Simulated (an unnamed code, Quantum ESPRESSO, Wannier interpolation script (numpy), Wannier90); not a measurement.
# free-standing triangular Co monolayer, spacing 3.0 A: anomalous Hall and Nernst conductivities from Wannier functions, part 2 of 3

How large a transverse current does the Berry curvature of free-standing triangular Co monolayer, spacing 3.0 A drive, and how does it follow the filling?

unnamed code; PBE, plane waves, spinors with spin–orbit coupling; Wannier interpolation.

So far. Step 2 (SCF on spinors): The run ends ferromagnetic, in the typed pattern.

### 4. Sums over the zone

Level of this step: Wannier interpolation of PBE plane-wave DFT on spinors with spin-orbit coupling, norm-conserving fully relativistic potentials; rigid bands, intrinsic parts; majority spin along the axis (Wannier interpolation script (numpy)).

Now the model is summed over the zone. Several meshes show the convergence; the finer ones use the symmetry of the state to skip equivalent points.

A script picks the subspace from the projections, lowers the spread by a short descent, and takes spin and orbital operators from the orthonormalised projections. Pairs of states closer than 0.02 eV are damped in the spin and orbital sums (the key broadening serves the optics alone). Meshes are rounded to multiples of the Wannier mesh, and the results are averaged over the point group, which imposes its zeros and equalities. The tops of the windows are set anew from the energies on the Wannier mesh. The key l_leaves_out drops the listed p shells from the orbital operator. The cell holds 14.0 Å along the normal, vacuum included. Logs give S/cm of that cell; tables and results give the sheet's conductance, and components with a current or field along the normal have no meaning. The axis is that of the majority spin, which the programs print as a positive magnetization.

berry.in

```
seed = w
model = projections
fermi_energy = -1.75360
temperature = 300
threads = 2
electrons = 9
moments = -0.000 0.000 2.027
meshes = 65 65 1  135 135 1  200 200 1
reduce_mesh = true
outer_window = -6.28 36.02
frozen_window = -6.28 1.25
subspace_iterations = 15
spread_steps = 150
start = atomic
l_leaves_out = 2  # p shells of the metals
broadening = 0.2
plane = -0.5 -0.5 -0.0  1 0 0  0 1 0
plane_points = 61
node_window = 0.2
node_mesh = 14
tight_binding_limit = true
bands_file = bands.tsv
path = 0 0 0  0.50000002 -2.03e-08 0  0.33333334 0.3333333 0  0 0 0
check_window = 1.5
```

Started as:

```
$ python berry.py berry.in
```

The log of the run:

```text
Wannier interpolation of Berry-phase quantities

 bands 152, functions 18, k-points 25 (5 5 1), neighbours 8
 states in the outer window: 111 to 143; frozen: 11 to 14
 subspace: Omega_I = 13.4084 A^2 after 15 iterations; least singular value of the projections 1.84e-01; spread descent 150 steps; share on the trial orbitals 0.9633
 total spread 17.6503 A^2
   n      centre (A)                     spread (A^2)
   1   -0.2595   -0.2077    7.7658     1.5769
   2    0.1284   -0.1225    6.1602     1.5605
   3   -0.2578   -0.2073    6.2328     1.5781
   4    0.1132   -0.1103    7.8566     1.5790
   5    0.6532   -0.1229    7.0026     1.2238
   6   -0.6574   -0.0960    6.9699     1.0979
[...]
sums are averaged over 24 operations of the point group (12 with time reversal)
 Fermi level of the model for 9 electrons at 300 K: -1.7772 eV (-24 meV from the typed one)

 bands on the path within 1.5 eV of the Fermi level: miss against the run's own, r.m.s. 33.1 meV, largest 304 meV (550 levels)
 model ready after 5 s

 anomalous Hall conductivity at the Fermi level (S/cm)
   mesh            T = 0: yz          zx          xy    |  T: yz          zx          xy       seconds   points summed
   65   65    1          0.0         0.0       -79.4  |         0.0         0.0       -44.4       1.3      4225
  135  135    1          0.0         0.0       -86.7  |         0.0         0.0       -37.1       0.6      1875
  200  200    1          0.0         0.0       -88.1  |         0.0         0.0       -46.9       1.2      3850
 mesh 65 65 1: spin Hall z:xy x:yz y:zx     -55.0       0.1       7.9; orbital     550.2    -129.5     -24.4; Nernst   0.000   0.000  -0.207
 mesh 135 135 1: spin Hall z:xy x:yz y:zx     -59.7       0.1       8.3; orbital     552.3    -129.5     -24.3; Nernst   0.000   0.000   0.103
 mesh 200 200 1: spin Hall z:xy x:yz y:zx     -59.5       0.1       8.4; orbital     552.7    -129.4     -24.3; Nernst   0.000   0.000  -0.141
 without the off-diagonal position elements, mesh 135 135 1, at T:         0.0         0.0       -34.8
 largest part removed by the averaging on the shifted mesh 65 65 1 (noise of model and mesh): ahc 0, shc 2, ohc 21

 at the Fermi level, T = 300 K: states below 9.000, density of states 4.307 /eV a cell
 anomalous Nernst conductivity yz zx xy (A/(m K)):     0.000     0.000    -0.141
 plasma energies xx yy zz (eV):    3.247    3.247    0.000
 spin moment of the model (muB):    0.000    0.000    2.155
 orbital moment about the atoms (muB):   0.0000   0.0000   0.3442
 spin Hall conductivity ((hbar/e) S/cm); rows current, columns field
   x         0.0        0.0        0.0
             0.0        0.0        0.1
             0.0       -8.4        0.0
   y         0.0        0.0       -0.1
             0.0        0.0        0.0
             8.4        0.0        0.0
   z         0.0      -59.5        0.0
            59.5        0.0        0.0
             0.0        0.0        0.0
 orbital (atom-centred) Hall conductivity ((hbar/e) S/cm); rows current, columns field
   x         0.0        0.0        0.0
             0.0        0.0     -129.4
             0.0       24.3        0.0
   y         0.0        0.0      129.4
             0.0        0.0        0.0
           -24.3        0.0        0.0
   z         0.0      552.7        0.0
          -552.7        0.0        0.0
             0.0        0.0        0.0
[...]
curvature map on 61 x 61 points: largest |Omega| x y z (A^2)        0.0        0.0       14.5

 touching points of neighbouring bands within 0.2 eV: 11 found (1 s; the search isn't exhaustive)
    k (fractional)              lower band  E-EF (eV)  Chern number
  -0.0184  -0.0948   0.0000       10       0.095 line or unresolved
  -0.3567   0.3617   0.0000        9      -0.014 line or unresolved
   0.3586  -0.3598   0.0000        9      -0.014 line or unresolved
   0.4419  -0.1005   0.0000        9       0.034 line or unresolved
   0.1246  -0.0831   0.0000       10       0.093 line or unresolved
  -0.0086  -0.3552   0.0000        9      -0.014 line or unresolved
   0.4357  -0.1181   0.0000        8      -0.132 line or unresolved
  -0.3383  -0.0505   0.0000        9      -0.028 line or unresolved
   0.0870   0.3596   0.0000        9       0.168 line or unresolved
   0.0853   0.3619   0.0000        9       0.186 line or unresolved
   0.3390   0.1017   0.0000        9       0.015 line or unresolved

 done after 10 s
```

Run time: 11 s. Hardware: 2 threads of Arm Neoverse V1, shared host; peak memory 0.39 GiB; 15 s of CPU time.

Counting electrons on the dense mesh moves the Fermi energy by -24 meV from the typed one; the mesh and smearing of the self-consistent run and the miss of the model all enter. All sums of the script use the moved value.

The model follows the run's bands within 1.5 eV of the Fermi energy to 33 meV r.m.s. and 304 meV at worst, inside the 50 and 400 meV that were set as limits.

Wannier model against the run's bands. The electronic bands at the labelled points (eV, zero at the Fermi level of the self-consistent run; # counts the bands kept):

```csv
point,#6,#7,#8,#9,#10,#11,#12,#13
Γ,-1.55,-1.47,-0.12,0.02,0.04,0.12,0.19,0.90
0.47 of the way,-1.91,-1.56,-0.55,-0.30,0.02,0.33,0.45,2.75
M,-1.20,-0.87,-0.09,0.73,0.90,1.51,1.65,3.26
0.53 of the way,-0.90,-0.77,-0.25,0.09,0.76,2.37,3.59,3.64
K,-0.59,-0.52,-0.44,-0.34,0.79,4.42,5.06,5.09
0.47 of the way,-1.64,-1.20,-0.66,-0.45,-0.09,0.53,0.69,4.88
Γ,-1.55,-1.47,-0.12,0.02,0.04,0.12,0.19,0.90
```

The same for DFT:

```csv
point,#6,#7,#8,#9,#10,#11,#12,#13
Γ,-1.55,-1.47,-0.12,0.02,0.04,0.12,0.19,0.90
M,-1.23,-0.88,-0.07,0.74,0.87,1.51,1.51,2.83
K,-0.58,-0.51,-0.45,-0.36,0.79,4.15,4.21,4.25
Γ,-1.55,-1.47,-0.12,0.02,0.04,0.12,0.19,0.90
```

On the meshes from coarse to fine the Hall conductance at 300 K reads -0.160, -0.134 and -0.169 e²/h. The last step changes it by about 21 %, so the sum is not converged.

On the meshes from coarse to fine the spin Hall component z:xy at 300 K reads -0.199, -0.216 and -0.215 (hbar/e) e²/h. The last step changes it by under 1 %, so at the Fermi energy the sum has settled for this model.

T = 300 K, mesh [200, 200, 1]. The anomalous Hall conductivity, xy by shift of the Fermi energy, zero at the neutral filling:

```csv
shift of the Fermi energy (eV),"anomalous Hall conductivity, xy (e²/h)"
-1.50,-0.925
-1.40,-0.355
-1.35,-0.292
-1.25,-0.246
-1.20,-0.238
-1.10,-0.239
-1.00,-0.258
-0.95,-0.275
-0.85,-0.283
-0.75,-0.257
-0.70,-0.74
-0.60,-2.01
-0.55,-2.67
-0.45,-1.07
-0.35,0.056
-0.30,0.003
-0.20,-0.327
-0.10,-0.375
-0.05,-0.21
0.00,-0.169
0.05,-0.108
0.10,-0.127
0.20,-0.206
0.30,-0.097
0.35,-0.058
0.45,-0.016
0.55,-0.135
0.60,-0.324
0.70,-0.415
0.75,-0.246
0.85,1.59
0.95,0.936
1.00,0.617
1.10,0.332
1.20,0.219
1.25,0.185
1.35,0.138
1.40,0.121
1.50,0.096
```

T = 300 K, mesh [200, 200, 1]. The spin Hall conductivity, z:xy by shift of the Fermi energy, zero at the neutral filling:

shift of the Fermi energy (eV), spin Hall conductivity, z:xy ((hbar/e) e²/h) and a bar from the least value:
```
    -1.50       0.31 ######################
    -1.40       0.11 ####################
    -1.35       0.08 ###################
    -1.25       0.05 ###################
    -1.20       0.03 ##################
    -1.10       0.00 ##################
    -1.00      -0.03 #################
    -0.95      -0.05 #################
    -0.85      -0.13 ################
    -0.75      -0.35 #############
    -0.70      -0.41 ############
    -0.60      -0.90 ####
    -0.55      -1.20 
    -0.45      -0.44 ###########
    -0.35       0.08 ###################
    -0.30       0.05 ###################
    -0.20      -0.10 ################
    -0.10      -0.32 #############
    -0.05      -0.35 #############
     0.00      -0.21 ###############
     0.05      -0.07 #################
     0.10      -0.05 #################
     0.20      -0.07 #################
     0.30      -0.02 ##################
     0.35       0.00 ##################
     0.45       0.02 ##################
     0.55      -0.01 ##################
     0.60      -0.06 #################
     0.70      -0.08 #################
     0.75       0.05 ###################
     0.85       0.81 ##############################
     0.95       0.48 #########################
     1.00       0.33 #######################
     1.10       0.18 #####################
     1.20       0.12 ####################
     1.25       0.11 ###################
     1.35       0.08 ###################
     1.40       0.07 ###################
     1.50       0.06 ###################
```

Sign(Ω) log10(1 + |Ω|/Å²), Ω along z of the filled states over k along [1.0, 0.0, 0.0] and k along [0.0, 1.0, 0.0].

Values, 12 rows by 16 columns, each cell a mean:
```
 0.07  0.10  0.05  0.01  0.01  0.02  0.04  0.06  0.07  0.08  0.10 -0.01 -0.01  0.05  0.08  0.06
 0.12  0.04 -0.02  0.02  0.06  0.06  0.00 -0.02  0.01  0.07  0.09  0.01 -0.01  0.00  0.05  0.10
-0.04 -0.08 -0.01  0.10  0.17  0.20  0.19  0.13  0.03 -0.05 -0.04 -0.02 -0.01 -0.01 -0.01 -0.03
-0.03 -0.01  0.09  0.19  0.29  0.33  0.31  0.31  0.23  0.15  0.06 -0.02 -0.04  0.00  0.03 -0.01
 0.05 -0.05  0.07  0.22  0.39  0.47 -0.21 -0.12  0.29  0.27  0.19  0.09 -0.04  0.03  0.07  0.09
 0.07 -0.04 -0.04  0.15  0.35  0.49  0.13  0.82  0.52  0.18  0.24  0.16  0.07 -0.02  0.07  0.06
 0.06  0.05 -0.06  0.06  0.23  0.44  0.24  0.45  0.86  0.12  0.30  0.22  0.16  0.04  0.02  0.08
 0.10  0.09  0.08  0.01  0.11  0.25  0.41  0.39 -0.07 -0.31  0.32  0.28  0.20  0.13  0.01  0.08
 0.01  0.03  0.01  0.01  0.02  0.08  0.18  0.28  0.32  0.26  0.27  0.24  0.19  0.13  0.04  0.02
 0.00 -0.02 -0.03 -0.02  0.00  0.00 -0.02  0.04  0.12  0.17  0.19  0.17  0.12  0.04 -0.03  0.02
 0.09  0.03 -0.02 -0.03  0.00  0.11  0.08  0.02 -0.01 -0.01  0.05  0.05 -0.02 -0.07 -0.02  0.10
 0.06  0.08  0.05 -0.01 -0.01  0.08  0.06  0.06  0.07  0.07  0.00 -0.02 -0.03  0.01  0.06  0.06
```
Columns: k along [1.0, 0.0, 0.0] from -0.5 to 0.5; rows upwards: k along [0.0, 1.0, 0.0] from -0.5 to 0.5.

### 5. The same on the program's own minimised functions

The Hall conductivity doesn't hang on the choice of functions if both span the same states, so a second set is a check.

berry.in

```
seed = w
model = tb_file
fermi_energy = -1.75360
temperature = 300
threads = 2
electrons = 9
moments = -0.000 0.000 2.027
meshes = 65 65 1  135 135 1
all_quantities = false
reduce_mesh = true
bands_file = bands.tsv
path = 0 0 0  0.50000002 -2.03e-08 0  0.33333334 0.3333333 0  0 0 0
check_window = 1.5
```

Started as:

```
$ python berry.py berry.in
```

The log of the run:

```text
Wannier interpolation of Berry-phase quantities

 model read from w_tb: 18 functions, 31 lattice vectors, mesh 5 5 1
 total spread 18.0552 A^2
   n      centre (A)                     spread (A^2)
   1   -0.0943   -0.4795    6.5560     1.2557
   2    0.0010    0.0026    6.1051     1.6471
   3    0.3655   -0.3220    7.4490     1.2598
   4   -0.0007   -0.0028    7.8949     1.6471
   5    0.0001    0.0000    7.0000     0.4601
   6    0.0000    0.0000    7.0001     0.5523
[...]
sums are averaged over 24 operations of the point group (12 with time reversal)
 Fermi level of the model for 9 electrons at 300 K: -1.7765 eV (-23 meV from the typed one)

 bands on the path within 1.5 eV of the Fermi level: miss against the run's own, r.m.s. 22.3 meV, largest 150 meV (553 levels)
 model ready after 0 s

 anomalous Hall conductivity at the Fermi level (S/cm)
   mesh            T = 0: yz          zx          xy    |  T: yz          zx          xy       seconds   points summed
   65   65    1          0.0         0.0       -77.1  |         0.0         0.0       -36.4       0.6      4225
  135  135    1          0.0         0.0       -47.8  |         0.0         0.0       -11.9       0.3      1875
 largest part removed by the averaging on the shifted mesh 65 65 1 (noise of model and mesh): ahc 0

 at the Fermi level, T = 300 K: states below 8.999, density of states 4.246 /eV a cell
 anomalous Nernst conductivity yz zx xy (A/(m K)):     0.000     0.000    -0.048

[...]
done after 1 s
```

Elapsed: 1.5 s, on 2 threads; peak memory 0.08 GiB; 2.4 s of CPU time.

Numbers from this step:

```yaml
miss_along_the_path_near_the_fermi_energy_r_m_s: 0.02232 eV
total_spread: 18.06 Å²
```

On the same mesh the Hall value goes from -0.134 to -0.0430 e²/h, a change of 68 %, on a mesh that isn't converged, so noise and choice aren't told apart. The Nernst value goes from 0.14 to -0.068 nA/K.

[end of part 2 of 3]

[Logs and program files are shortened in this print: banners, set-up blocks, solver, clock and traceback lines can be left out without a mark of their own.]

[Logs are printed without paths, hosts, clocks, repeated set-up lines and the standing remarks that a program may print on its own settings, such as how far it seeks lower states.]

[Hosts, paths, dates, database ids (printed as entryN), source tags and the programs' standing remarks are cut or masked in the printed files.]

[Where a cell is said to come from a database of computed structures, the database is the Materials Project.]

[Lattice constants of own cells that a recipe calls measured were typed without a cited source.]

[This study's Quantum ESPRESSO runs used version 7.5.]
